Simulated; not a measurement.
## Cubic perovskite-type CsPbBr3, size series (40 atoms): a reference run and its variants

The cell holds 40 atoms: 8 Cs, 8 Pb and 24 Br. Its edges and angles: a = 11.740 Å, b = 11.740 Å, c = 11.740 Å, α = 90.0°, β = 90.0°, γ = 90.0°. It derives from CsPbBr3 (cubic perovskite-type), repeated 2×2×2. Cubic perovskite-type CsPbBr3 (cell 5.87, 5.87, 5.87, 90, 90, 90), 2 x 2 x 2 conventional cells; every coordinate displaced by a Gaussian of 0.08 Å.

Geometry: as built.

Reference run: Kohn-Sham DFT, PBE, PAW (set soft_2), plane waves, cutoff 420 eV, Γ point, gaussian smearing of 0.025 eV.

| Property | Result |
| --- | --- |
| r.m.s. force component | 0.4106 eV/Å |
| pressure | 3.102 GPa |
| gap (highest filled to lowest empty level) | 1.478 eV |
| SCF cycles | 8 |
| time | 2.9 min on 4 threads of Arm Neoverse N1, shared host |

Variants, in no order:
A. cutoff 300 eV
B. functional RPBE
C. own harder PAW set (680 eV)
D. cutoff 600 eV

**Question.** Rank the variants by how far their forces lie from the reference's, least first.

D, C, A, B.

| variant | Δ force, r.m.s. (meV/Å) | share of r.m.s. force (%) |
| --- | --- | --- |
| D. cutoff 600 eV | 0.143 | 0.0348 |
| C. own harder PAW set (680 eV) | 1.01 | 0.247 |
| A. cutoff 300 eV | 2.54 | 0.618 |
| B. functional RPBE | 17.0 | 4.14 |

[Hosts, paths, dates, database ids (printed as entryN), source tags and the programs' standing remarks are cut or masked in the printed files.]
